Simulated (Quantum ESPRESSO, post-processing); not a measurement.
# 1T-NiCl2, 1 layer: vacuum convergence, part 3 of 3

Wanted: the cheapest sound input for 1T-NiCl2, 1 layer, from a series that sets result against time.

Quantum ESPRESSO 7.5; plane-wave DFT, PBE, SG15 norm-conserving pseudopotentials.

So far. Step 9 (Potential by pp.x): Counted from each run's own zero (the Fermi level), the vacuum level differs from the first run's by +2 meV. Step 11 (Electrostatic potential): Counted from each run's own zero (the Fermi level), the vacuum level differs from the first run's by +1 meV.

## Step 12: Self-consistent run: 8 Å of vacuum

c10.in reads:

```
&control
  prefix = 'c10'
  outdir = './out'
  pseudo_dir = './pseudo'
  calculation = 'scf'
  tprnfor = .true.
/
&system
  ibrav = 0
  nat = 3
  ntyp = 2
  ecutwfc = 60
  ecutrho = 240
  occupations = 'smearing'
  smearing = 'fd'
  degauss = 0.004
  nspin = 2
  starting_magnetization(2) = 0.33
/
&electrons
  conv_thr = 1e-07
  mixing_beta = 0.4
  electron_maxstep = 120
  mixing_mode = 'local-TF'
/
ATOMIC_SPECIES
  Cl  35.4500  Cl_ONCV_PBE-1.2.upf
  Ni  58.6934  Ni_ONCV_PBE-1.2.upf
CELL_PARAMETERS angstrom
  3.50000000000000 0.00000000000000 0.00000000000000
  -1.75000000000000 3.03108891324554 0.00000000000000
  0.00000000000000 0.00000000000000 9.82886923170211
ATOMIC_POSITIONS crystal
  Cl  0.666666666667 0.333333333333 0.406964413271
  Ni  0.000000000000 0.000000000000 0.500000000000
  Cl  0.333333333333 0.666666666667 0.593035586729
K_POINTS automatic
  12 12 1 0 0 0
```

Run with:

```sh
OMP_NUM_THREADS=1 mpirun -n 4 pw.x -nk 4 -in c10.in > c10.out
```

Log:

```text
[banner, memory and clock lines left out]
Program PWSCF v.7.5 starts
[...]
Message from routine setup:
[...]
number of electrons       =        32.00
     number of Kohn-Sham states=           20
     kinetic-energy cutoff     =      60.0000  Ry
     charge density cutoff     =     240.0000  Ry
[...]
number of k points=    19  Fermi-Dirac smearing, width (Ry)=  0.0040
[...]
Dense  grid:    44239 G-vectors     FFT dimensions: (  36,  36,  96)
[...]
negative rho (up, down):  2.819E-05 2.032E-05
     Starting wfcs are random
[...]
estimated scf accuracy    <       0.49611346 Ry
     total magnetization       =     2.00 Bohr mag/cell
     absolute magnetization    =     2.10 Bohr mag/cell
[...]
estimated scf accuracy    <       0.22129412 Ry
     total magnetization       =     2.00 Bohr mag/cell
     absolute magnetization    =     2.06 Bohr mag/cell
[...]
estimated scf accuracy    <       0.01780561 Ry
     total magnetization       =     2.00 Bohr mag/cell
     absolute magnetization    =     2.05 Bohr mag/cell
[...]
estimated scf accuracy    <       0.00199902 Ry
     total magnetization       =     2.00 Bohr mag/cell
     absolute magnetization    =     2.04 Bohr mag/cell
[...]
estimated scf accuracy    <       0.00058812 Ry
     total magnetization       =     2.00 Bohr mag/cell
     absolute magnetization    =     2.04 Bohr mag/cell
[...]
estimated scf accuracy    <       0.00011665 Ry
     total magnetization       =     2.00 Bohr mag/cell
     absolute magnetization    =     2.04 Bohr mag/cell
[...]
estimated scf accuracy    <       0.00003521 Ry
     total magnetization       =     2.00 Bohr mag/cell
     absolute magnetization    =     2.04 Bohr mag/cell
[...]
estimated scf accuracy    <       0.00000644 Ry
     total magnetization       =     2.00 Bohr mag/cell
     absolute magnetization    =     2.04 Bohr mag/cell
[...]
estimated scf accuracy    <       0.00000056 Ry
     total magnetization       =     2.00 Bohr mag/cell
     absolute magnetization    =     2.04 Bohr mag/cell
[...]
the Fermi energy is     1.5459 ev
!    total energy              =    -368.70504939 Ry
     estimated scf accuracy    <       0.00000009 Ry
     smearing contrib. (-TS)   =      -0.00003675 Ry
     internal energy E=F+TS    =    -368.70501264 Ry
[...]
one-electron contribution =    -760.86810653 Ry
     hartree contribution      =     382.75680507 Ry
     xc contribution           =     -42.19696057 Ry
     ewald contribution        =      51.60324939 Ry
     total magnetization       =     2.00 Bohr mag/cell
     absolute magnetization    =     2.04 Bohr mag/cell
     convergence has been achieved in  10 iterations
[...]
Total force =     0.250915     Total SCF correction =     0.000367
[...]
```

Elapsed: 20 s, on 4 MPI ranks of Arm Neoverse V2, shared host; peak memory 0.4 GiB; 79 s of CPU time.

Numbers from this step:

```
free energy             : -5016.4878 eV
energy at zero smearing : -5016.4875 eV
Fermi energy            : 1.546 eV
site moments            : 0.2514, 1.331, 0.2514 μB
```

The program's own clock; routines nest. Time by routine:

| routine | wall time (s) | calls |
| --- | --- | --- |
| PWSCF | 19.29 | 1 |
| electrons | 18.52 | 1 |
| c_bands | 14.26 | 10 |
| cegterg | 13.2 | 100 |
| h_psi | 11.14 | 498 |
| fftw | 10.45 | 15134 |
| vloc_psi | 10.14 | 498 |
| sum_band | 1.75 | 10 |
| mix_rho | 1.6 | 10 |
| ffts | 0.94 | 761 |
| v_of_rho | 0.86 | 11 |
| init_run | 0.63 | 1 |
| calbec | 0.54 | 538 |
| h_psi:calbec | 0.49 | 498 |

## Step 13: Electrostatic potential

c10.pot.in reads:

```
&inputpp
  prefix = 'c10'
  outdir = './out'
  filplot = 'c10.pot.dat'
  plot_num = 11
/
```

Run with:

```sh
OMP_NUM_THREADS=1 mpirun -n 4 pp.x -in c10.pot.in > c10.pot.out
```

It took 0.66 s on 4 MPI ranks; peak memory 0.12 GiB.

Read from the output:

| Quantity | Value |
| --- | --- |
| potential in the middle of the vacuum, over the Fermi level | 5.431 eV |

Counted from each run's own zero (the Fermi level), the vacuum level differs from the first run's by -1 meV.

## Step 14: The series side by side

All levels:

| level | vacuum level over the Fermi level (eV) | its change from the first (meV) | energy from the first (meV an atom) | SCF iterations | wall time (s) | peak memory (GiB) | CPU time (s) |
| --- | --- | --- | --- | --- | --- | --- | --- |
| 24 Å of vacuum | 5.433 | 0 | 0 | 15 | 84.04 | 0.94 | 335.8 |
| 18 Å of vacuum | 5.433 | 0.4375 | -0.01424 | 13 | 52.56 | 0.74 | 209.9 |
| 14 Å of vacuum | 5.433 | 0.1687 | -0.03662 | 12 | 40.1 | 0.55 | 160 |
| 12 Å of vacuum | 5.434 | 1.705 | -0.007574 | 11 | 32.63 | 0.55 | 130.2 |
| 10 Å of vacuum | 5.433 | 0.8184 | -0.03837 | 11 | 27.51 | 0.46 | 109.7 |
| 8 Å of vacuum | 5.431 | -1.422 | 0.05454 | 10 | 19.82 | 0.4 | 78.95 |

## Step 15: What came out

```
vacuum level over the Fermi level, 24 Å of vacuum                                                                  : 5.433 eV
cheapest step of the main series that, with all steps before it, keeps the vacuum level within 20 meV of the first : 8 Å of vacuum: -1 meV, 79 s of CPU time against 5.6 min
setting with the largest shift of the level                                                                        : 12 Å of vacuum: +2 meV
```

What this shows: The cheapest step of the main series that, with all steps before it, keeps the vacuum level within 20 meV of the first is 8 Å of vacuum: -1 meV, 79 s of CPU time against 5.6 min. Over the series the energy moves by up to 0.0545 meV an atom and the vacuum level by up to 2 meV. The level is read in the middle of the vacuum, where a short gap still holds the tails of both faces. The sheet is magnetic and may have a gap, in which case the Fermi level sits where the smearing puts it. The times come from a shared host and are rough. Peak memory is sampled during the run and can miss the peak. The geometry is as built, not relaxed.

[Logs are printed without paths, hosts, clocks, repeated set-up lines and the standing remarks that a program may print on its own settings, such as how far it seeks lower states.]

[Hosts, paths, dates, database ids (printed as entryN), source tags and the programs' standing remarks are cut or masked in the printed files.]

[Maps of the electrostatic potential energy from the unnamed code leave out the sawtooth potential of an applied field or a dipole correction, so their vacuum need not be flat; planar profiles and work functions include it.]
